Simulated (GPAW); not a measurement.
# CsI (honeycomb monolayer): sheet polarisability

What do local fields do to the response of CsI (honeycomb monolayer)?

Program: GPAW 26.7.0. Level of theory: LDA and many-body steps on it, plane waves. Results are calculated unless marked as measured.

## (1) The structure

The cell holds 2 atoms: 1 Cs and 1 I. Cell: a = 6.186 Å, b = 6.186 Å, c = 11.400 Å, α = 90.0°, β = 90.0°, γ = 120.0°. Vacuum lies along c.

Structure file:

```
Cs I
1.0
     6.18569    0.00000    0.00000
    -3.09285    5.35697    0.00000
     0.00000    0.00000   11.40000
Cs I
1 1
Cartesian
  0.0000 3.5713 5.6866
  3.0928 1.7857 5.7132
```

The structure was relaxed with LDA. The runs that relaxed it are not among those shown. Spin-orbit coupling is left out unless a step names it.

## (2) Empty states on the mesh, 6×6×1 mesh, 502 bands

This step: GPAW 26.7.0; DFT, LDA, plane waves, PAW.

The sums over transitions need many empty states on a uniform mesh; this step solves for them.

run.py

```python
import json
import numpy as np
from gpaw.mpi import world
from gpaw import GPAW

calc = GPAW('gs.gpw').fixed_density(kpts={'size': (6, 6, 1), 'gamma': True},
    nbands=585,
    convergence={'bands': 502},
    txt='nscf.txt')
calc.write('full.gpw', mode='all')
res = {}
kpts = calc.get_ibz_k_points()
res['kpts'] = kpts
res['eigenvalues'] = [calc.get_eigenvalues(kpt=k) for k in range(len(kpts))]
res['n_electrons'] = calc.get_number_of_electrons()

if world.rank == 0:
    with open('result.json', 'w') as f:
        json.dump(res, f, default=lambda x: x.tolist())
```

Started as:

```console
mpirun -n 4 gpaw python run.py
```

Numbers of over 12 decimals in the logs are rounded to 6 here.

The program printed:

```text
Diagonalizing LCAO Hamiltonian
Converting LCAO to pw mode
convergence criteria:
- Maximum integral of absolute [eigenst]ate change: 4e-08 eV^2 / valence electron
maximum number of iterations: 100

SCF iterations
|iter     |     time |      energy | eigst |  dens |
|iter:   1|  |             | +4.96 |       |
|iter:   2|  |             | +3.79 |       |
|iter:   3|  |             | +2.67 |       |
[...]
|iter:  18|  |             | -6.99 |       |
|iter:  19|  |             | -7.25 |       |
|iter:  20|  |             | -7.47c|       |
SCF steps: 20
  __  _  _
 | _ |_)|_||  |
 |__||  | ||/\| - 26.7.0

Input parameters:
  mode=PW(ecut=450.000000),
  convergence={'bands': 502},
  gpts=array([32, 32, 56]),
  kpts=MonkhorstPack(size=(6, 6, 1), gamma=True),
  maxiter=100,
  nbands=585,
  occupations=Occupations(name='fermi-dirac', width=0.001, fixmagmom=False),
  parallel={},
  xc=XC(name='LDA')
# Writing to full.gpw (mode='all')
  [... matrices ...]

timing:  # [seconds]
  Total: 0.187  # ━━━━━━━━━━━━━━━━━━━━━━━━━━━━━━━━━━━━━━━━━━━━━━━━━━━━━━━━━━━
```

Elapsed: 11 min, on 4 MPI ranks of Arm Neoverse V1, shared host; peak memory 2.4 GiB.

This step gave:

- gap: 3.902 eV
- k of the valence top: 0.3333, 0.3333, 0
- k of the conduction bottom: 0, 0, 0
- least direct gap: 3.950 eV
- k points computed: 7
- lowest point of the top converged band, above the valence top: 70.9818 eV

On this mesh the gap is 3.902 eV.

## (3) RPA response

The response function is computed on a frequency grid, with local fields up to the given cutoff.

This step: linear response, RPA, on LDA, plane waves, PAW.

run.py

```python
import json
import numpy as np
from gpaw.mpi import world
from gpaw.response.df import DielectricFunction

df = DielectricFunction('full.gpw',
    ecut=50,
    nbands=502,
    eta=0.2,
    frequencies={'type': 'nonlinear', 'domega0': 0.05, 'omega2': 10.0},
    intraband=False,
    truncation='2D',
    txt='df.txt')
res = {'optical': {}, 'eels': []}
for d in 'x':
    y0, y = df.get_polarizability(direction=d, xc='RPA', filename=None)
    res['optical'][d] = [y0.real, y0.imag, y.real, y.imag]
res['w'] = df.get_frequencies()
for q_c in [[0.1666666667, 0, 0], [0.5, 0, 0], [0.8333333333, 0, 0], [1.1666666667, 0, 0]]:
    res['eels'].append(df.get_eels_spectrum(q_c=q_c, xc='RPA', filename=None))

if world.rank == 0:
    with open('result.json', 'w') as f:
        json.dump(res, f, default=lambda x: x.tolist())
```

Started as:

```console
mpirun -n 4 gpaw python run.py
```

The program printed:

```text
Using integrator: PointIntegrator
NonLinearFrequencyDescriptor(from 0.000 to 93.791 eV, 385 points)
Nonperiodic BCs:  [False False  True]
Using integrator: PointIntegrator
NonLinearFrequencyDescriptor(from 0.000 to 93.791 eV, 385 points)
Nonperiodic BCs:  [False False  True]

Calculating chi0 body with:
    Ground state adapter containing:
    Number of spins: 1
    Number of kpoints: 36
    Number of irreducible kpoints: 7
    Number of completely occupied states: 8
    Number of partially occupied states: 8
    Occupied states memory: 7.0 M / cpu

    Linear response parametrization:
    q_c: [0.0, 0.0, 0.0]
    Number of frequency points: 385
    Planewave cutoff: 50.0
    Number of bands: 502
    Number of planewaves: 325
    Broadening (eta): 0.2
    comm.size: 4
    kncomm.size: 4
    blockcomm.size: 1

    Memory estimate of potentially large arrays:
        chi0_wGG: 620.508194 M / cpu
Integrating chi0 body.

Symmetries of q_c:
    Direct symmetries (Uq -> q): 6
    Indirect symmetries (TUq -> q): 6
In total 12 allowed symmetries.

  [... matrices ...]
7 groups of equivalent kpoints. 80.555556% reduction.

Integral kind: spectral function

Calculating chi0 optical extensions with:
    Ground state adapter containing:
    Number of spins: 1
    Number of kpoints: 36
    Number of irreducible kpoints: 7
    Number of completely occupied states: 8
    Number of partially occupied states: 8
    Occupied states memory: 7.0 M / cpu

    Linear response parametrization:
    Number of frequency points: 385
    Planewave cutoff: 50.0
    Number of bands: 502
    Number of planewaves: 325
    Broadening (eta): 0.2
Integrating chi0 head and wings.

Symmetries of q_c:
    Direct symmetries (Uq -> q): 6
    Indirect symmetries (TUq -> q): 6
In total 12 allowed symmetries.

  [... matrices ...]
7 groups of equivalent kpoints. 80.555556% reduction.

Integral kind: spectral function wings

Calculating chi0 body with:
    Ground state adapter containing:
    Number of spins: 1
    Number of kpoints: 36
    Number of irreducible kpoints: 7
    Number of completely occupied states: 8
    Number of partially occupied states: 8
    Occupied states memory: 7.0 M / cpu

    Linear response parametrization:
    q_c: [0.1666666667, 0.0, 0.0]
    Number of frequency points: 385
    Planewave cutoff: 50.0
    Number of bands: 502
    Number of planewaves: 310
    Broadening (eta): 0.2
    comm.size: 4
    kncomm.size: 4
    blockcomm.size: 1

    Memory estimate of potentially large arrays:
        chi0_wGG: 564.552307 M / cpu
Integrating chi0 body.

Symmetries of q_c:
    Direct symmetries (Uq -> q): 2
    Indirect symmetries (TUq -> q): 0
In total 2 allowed symmetries.

  [... matrices ...]
21 groups of equivalent kpoints. 41.666667% reduction.

Integral kind: spectral function

[... 3 further calls ...]
```

Wall time 2.5 min (4 MPI ranks); peak memory 8.3 GiB; 9.8 min of CPU time.

This step gave:

- static polarisability of the sheet (Å): 0.4412
- the same without local fields: 0.6352

The static value is 0.44.

The Im polarisability of the sheet has structure finer than the step of the table below, so its rows give means over 1 eV, whole bins alone (the curve runs from 0 to 39.8 eV). Peaks (eV: height): xx, no local fields 7.0: 1.41, 9.6: 0.622, 13.6: 0.804; xx, local fields 7.2: 1.04, 10.2: 0.460, 14.8: 0.395.

RPA, broadening 0.2 eV. Im polarisability of the sheet against photon energy; means over each step:

```
photon energy (eV)  xx, no local fields (Å)  xx, local fields (Å)
                 1                  0.00580               0.00344
                 2                   0.0143               0.00842
                 3                   0.0350                0.0205
                 4                    0.222                 0.137
                 5                    0.647                 0.303
                 6                     1.19                 0.569
                 7                     1.26                 0.873
                 8                    0.557                 0.580
                 9                    0.465                 0.298
                10                    0.504                 0.407
                11                    0.300                 0.366
                12                    0.384                 0.323
                13                    0.545                 0.276
                14                    0.740                 0.303
                15                    0.326                 0.354
                16                    0.257                 0.240
                17                    0.189                 0.202
                18                    0.132                 0.170
                19                    0.116                 0.149
                20                   0.0840                 0.132
                21                   0.0594                 0.128
                22                   0.0473                 0.105
                23                   0.0487                0.0859
                24                   0.0405                0.0874
                25                   0.0359                0.0767
                26                   0.0286                0.0706
                27                   0.0240                0.0630
                28                   0.0209                0.0500
                29                   0.0197                0.0500
                30                   0.0162                0.0420
                31                   0.0145                0.0402
                32                   0.0124                0.0355
                33                   0.0118                0.0330
                34                  0.00908                0.0270
                35                  0.00813                0.0230
                36                  0.00740                0.0201
                37                  0.00646                0.0170
                38                  0.00644                0.0166
                39                  0.00562                0.0145
```

## (4) RPA response, fewer bands (6×6×1 mesh, 13 bands, screening to 50 eV, broadening 0.2 eV)

run.py, as its differences from that of step 3:

```diff
@@ -7,3 +7,3 @@
     ecut=50,
-    nbands=502,
+    nbands=13,
     eta=0.2,
@@ -18,3 +18,3 @@
 res['w'] = df.get_frequencies()
-for q_c in [[0.1666666667, 0, 0], [0.5, 0, 0], [0.8333333333, 0, 0], [1.1666666667, 0, 0]]:
+for q_c in []:
     res['eels'].append(df.get_eels_spectrum(q_c=q_c, xc='RPA', filename=None))
```

Started as:

```console
mpirun -n 4 gpaw python run.py
```

The program printed:

```text
Using integrator: PointIntegrator
NonLinearFrequencyDescriptor(from 0.000 to 27.020 eV, 256 points)
Nonperiodic BCs:  [False False  True]
Using integrator: PointIntegrator
NonLinearFrequencyDescriptor(from 0.000 to 27.020 eV, 256 points)
Nonperiodic BCs:  [False False  True]

Calculating chi0 body with:
    Ground state adapter containing:
    Number of spins: 1
    Number of kpoints: 36
    Number of irreducible kpoints: 7
    Number of completely occupied states: 8
    Number of partially occupied states: 8
    Occupied states memory: 7.0 M / cpu

    Linear response parametrization:
    q_c: [0.0, 0.0, 0.0]
    Number of frequency points: 256
    Planewave cutoff: 50.0
    Number of bands: 13
    Number of planewaves: 325
    Broadening (eta): 0.2
    comm.size: 4
    kncomm.size: 4
    blockcomm.size: 1

    Memory estimate of potentially large arrays:
        chi0_wGG: 412.59765625 M / cpu
Integrating chi0 body.

Symmetries of q_c:
    Direct symmetries (Uq -> q): 6
    Indirect symmetries (TUq -> q): 6
In total 12 allowed symmetries.

  [... matrices ...]
7 groups of equivalent kpoints. 80.555556% reduction.

Integral kind: spectral function

Calculating chi0 optical extensions with:
    Ground state adapter containing:
    Number of spins: 1
    Number of kpoints: 36
    Number of irreducible kpoints: 7
    Number of completely occupied states: 8
    Number of partially occupied states: 8
    Occupied states memory: 7.0 M / cpu

    Linear response parametrization:
    Number of frequency points: 256
    Planewave cutoff: 50.0
    Number of bands: 13
    Number of planewaves: 325
    Broadening (eta): 0.2
Integrating chi0 head and wings.

Symmetries of q_c:
    Direct symmetries (Uq -> q): 6
    Indirect symmetries (TUq -> q): 6
In total 12 allowed symmetries.

  [... matrices ...]
7 groups of equivalent kpoints. 80.555556% reduction.

Integral kind: spectral function wings
```

Elapsed: 10 s, on 4 MPI ranks; peak memory 4.3 GiB.

This step gave:

- static polarisability of the sheet (Å): 0.2654
- the same without local fields: 0.3068

## (5) RPA response, scissors (6×6×1 mesh, 502 bands, screening to 50 eV, broadening 0.2 eV)

run.py, as its differences from that of step 4:

```diff
@@ -7,3 +7,3 @@
     ecut=50,
-    nbands=13,
+    nbands=502,
     eta=0.2,
@@ -12,2 +12,3 @@
     truncation='2D',
+    eshift=1.5,
     txt='df.txt')
```

Started as:

```console
mpirun -n 4 gpaw python run.py
```

The program printed:

```text
Using integrator: PointIntegrator
NonLinearFrequencyDescriptor(from 0.000 to 93.791 eV, 385 points)
Nonperiodic BCs:  [False False  True]
Using integrator: PointIntegrator
NonLinearFrequencyDescriptor(from 0.000 to 93.791 eV, 385 points)
Nonperiodic BCs:  [False False  True]

Calculating chi0 body with:
    Ground state adapter containing:
    Number of spins: 1
    Number of kpoints: 36
    Number of irreducible kpoints: 7
    Number of completely occupied states: 8
    Number of partially occupied states: 8
    Occupied states memory: 7.0 M / cpu

    Linear response parametrization:
    q_c: [0.0, 0.0, 0.0]
    Number of frequency points: 385
    Planewave cutoff: 50.0
    Number of bands: 502
    Number of planewaves: 325
    Broadening (eta): 0.2
    comm.size: 4
    kncomm.size: 4
    blockcomm.size: 1

    Memory estimate of potentially large arrays:
        chi0_wGG: 620.508194 M / cpu
Integrating chi0 body.

Symmetries of q_c:
    Direct symmetries (Uq -> q): 6
    Indirect symmetries (TUq -> q): 6
In total 12 allowed symmetries.

  [... matrices ...]
7 groups of equivalent kpoints. 80.555556% reduction.

Integral kind: spectral function

Calculating chi0 optical extensions with:
    Ground state adapter containing:
    Number of spins: 1
    Number of kpoints: 36
    Number of irreducible kpoints: 7
    Number of completely occupied states: 8
    Number of partially occupied states: 8
    Occupied states memory: 7.0 M / cpu

    Linear response parametrization:
    Number of frequency points: 385
    Planewave cutoff: 50.0
    Number of bands: 502
    Number of planewaves: 325
    Broadening (eta): 0.2
Integrating chi0 head and wings.

Symmetries of q_c:
    Direct symmetries (Uq -> q): 6
    Indirect symmetries (TUq -> q): 6
In total 12 allowed symmetries.

  [... matrices ...]
7 groups of equivalent kpoints. 80.555556% reduction.

Integral kind: spectral function wings
```

Run time: 32 s. Hardware: 4 MPI ranks; peak memory 8.3 GiB.

Numbers from this step:

```
static polarisability of the sheet (Å) : 0.3796
the same without local fields          : 0.5289
```

The static value is 0.38.

The Im polarisability of the sheet has structure finer than the step of the table below, so its rows give means over 1 eV, whole bins alone (the curve runs from 0 to 39.8 eV). Peaks (eV: height): xx, no local fields 8.6: 1.46, 11.0: 0.622, 15.2: 0.797; xx, local fields 8.8: 1.02, 12.0: 0.460, 16.2: 0.395.

RPA, broadening 0.2 eV. Im polarisability of the sheet against photon energy; means over each step:

```
photon energy (eV)  xx, no local fields (Å)  xx, local fields (Å)
                 1                  0.00291               0.00180
                 2                  0.00652               0.00399
                 3                   0.0121               0.00731
                 4                   0.0236                0.0140
                 5                   0.0764                0.0457
                 6                    0.407                 0.245
                 7                     1.01                 0.431
                 8                     1.23                 0.710
                 9                    0.964                 0.858
                10                    0.416                 0.369
                11                    0.550                 0.339
                12                    0.372                 0.433
                13                    0.319                 0.329
                14                    0.450                 0.324
                15                    0.697                 0.274
                16                    0.541                 0.360
                17                    0.268                 0.297
                18                    0.230                 0.229
                19                    0.154                 0.190
                20                    0.126                 0.158
                21                   0.0978                 0.149
                22                   0.0740                 0.131
                23                   0.0509                 0.120
                24                   0.0456                0.0965
                25                   0.0482                0.0920
                26                   0.0378                0.0821
                27                   0.0314                0.0776
                28                   0.0271                0.0698
                29                   0.0215                0.0571
                30                   0.0208                0.0513
                31                   0.0179                0.0485
                32                   0.0151                0.0419
                33                   0.0135                0.0402
                34                   0.0124                0.0355
                35                   0.0104                0.0313
                36                  0.00858                0.0259
                37                  0.00781                0.0224
                38                  0.00688                0.0189
                39                  0.00647                0.0174
```

## (6) RPA response, unknown integration mode (6×6×1 mesh, 502 bands, screening to 30 eV, broadening 0.2 eV)

run.py, as its differences from that of step 5:

```diff
@@ -6,3 +6,3 @@
 df = DielectricFunction('full.gpw',
-    ecut=50,
+    ecut=30,
     nbands=502,
@@ -12,3 +12,3 @@
     truncation='2D',
-    eshift=1.5,
+    integrationmode='gaussian',
     txt='df.txt')
```

Started as:

```console
mpirun -n 4 gpaw python run.py
```

The program printed:

```text

--- the script ended with ---
ValueError: Integration mode "gaussian" not implemented.
```

It took 12 s on 4 MPI ranks; peak memory 0.69 GiB.

The run stopped with an error after 12 s.

The program's words: ValueError: Integration mode "gaussian" not implemented.

The fault put into this input: unknown integration mode.

## (7) The runs together

Times are wall times on 4 MPI ranks of Arm Neoverse V1, shared host, good to a factor of about two.

The polarisability of a sheet is α = (ε − 1) L / 4π, with L the height of the cell, and does not depend on L.

```
                                                                                    run  static polarisability (Å)  without local fields     time
                                                                           RPA response                       0.44                  0.64  2.5 min
RPA response, fewer bands (6×6×1 mesh, 13 bands, screening to 50 eV, broadening 0.2 eV)                       0.27                  0.31     10 s
  RPA response, scissors (6×6×1 mesh, 502 bands, screening to 50 eV, broadening 0.2 eV)                       0.38                  0.53     32 s
```

## (8) Summary of results

* RPA response: static polarisability (Å) 0.44
* RPA response, fewer bands (6×6×1 mesh, 13 bands, screening to 50 eV, broadening 0.2 eV): static polarisability (Å) 0.27
* RPA response, scissors (6×6×1 mesh, 502 bands, screening to 50 eV, broadening 0.2 eV): static polarisability (Å) 0.38

What this shows: In the optical limit the electronic static polarisability (Å) is 0.44, against 0.64 without local fields. RPA response, fewer bands (6×6×1 mesh, 13 bands, screening to 50 eV, broadening 0.2 eV): static polarisability (Å) = 0.27. RPA response, scissors (6×6×1 mesh, 502 bands, screening to 50 eV, broadening 0.2 eV): static polarisability (Å) = 0.38. ε(0) converges slowly with a Γ-centred mesh, and this one is not shown settled. Unless a shift is named, the levels are those of the density functional, and only a kernel with a long-range part can bind an exciton.

[Paths, hosts, dates, memory and timing lines, banners, echoed tables and standing remarks are left out of the program output.]

[Logs are printed without paths, hosts, clocks, repeated set-up lines and the standing remarks that a program may print on its own settings, such as how far it seeks lower states.]

[Runs of the session that timed out or met a known fault of the program may be left out.]

[Hosts, paths, dates, database ids (printed as entryN), source tags and the programs' standing remarks are cut or masked in the printed files.]
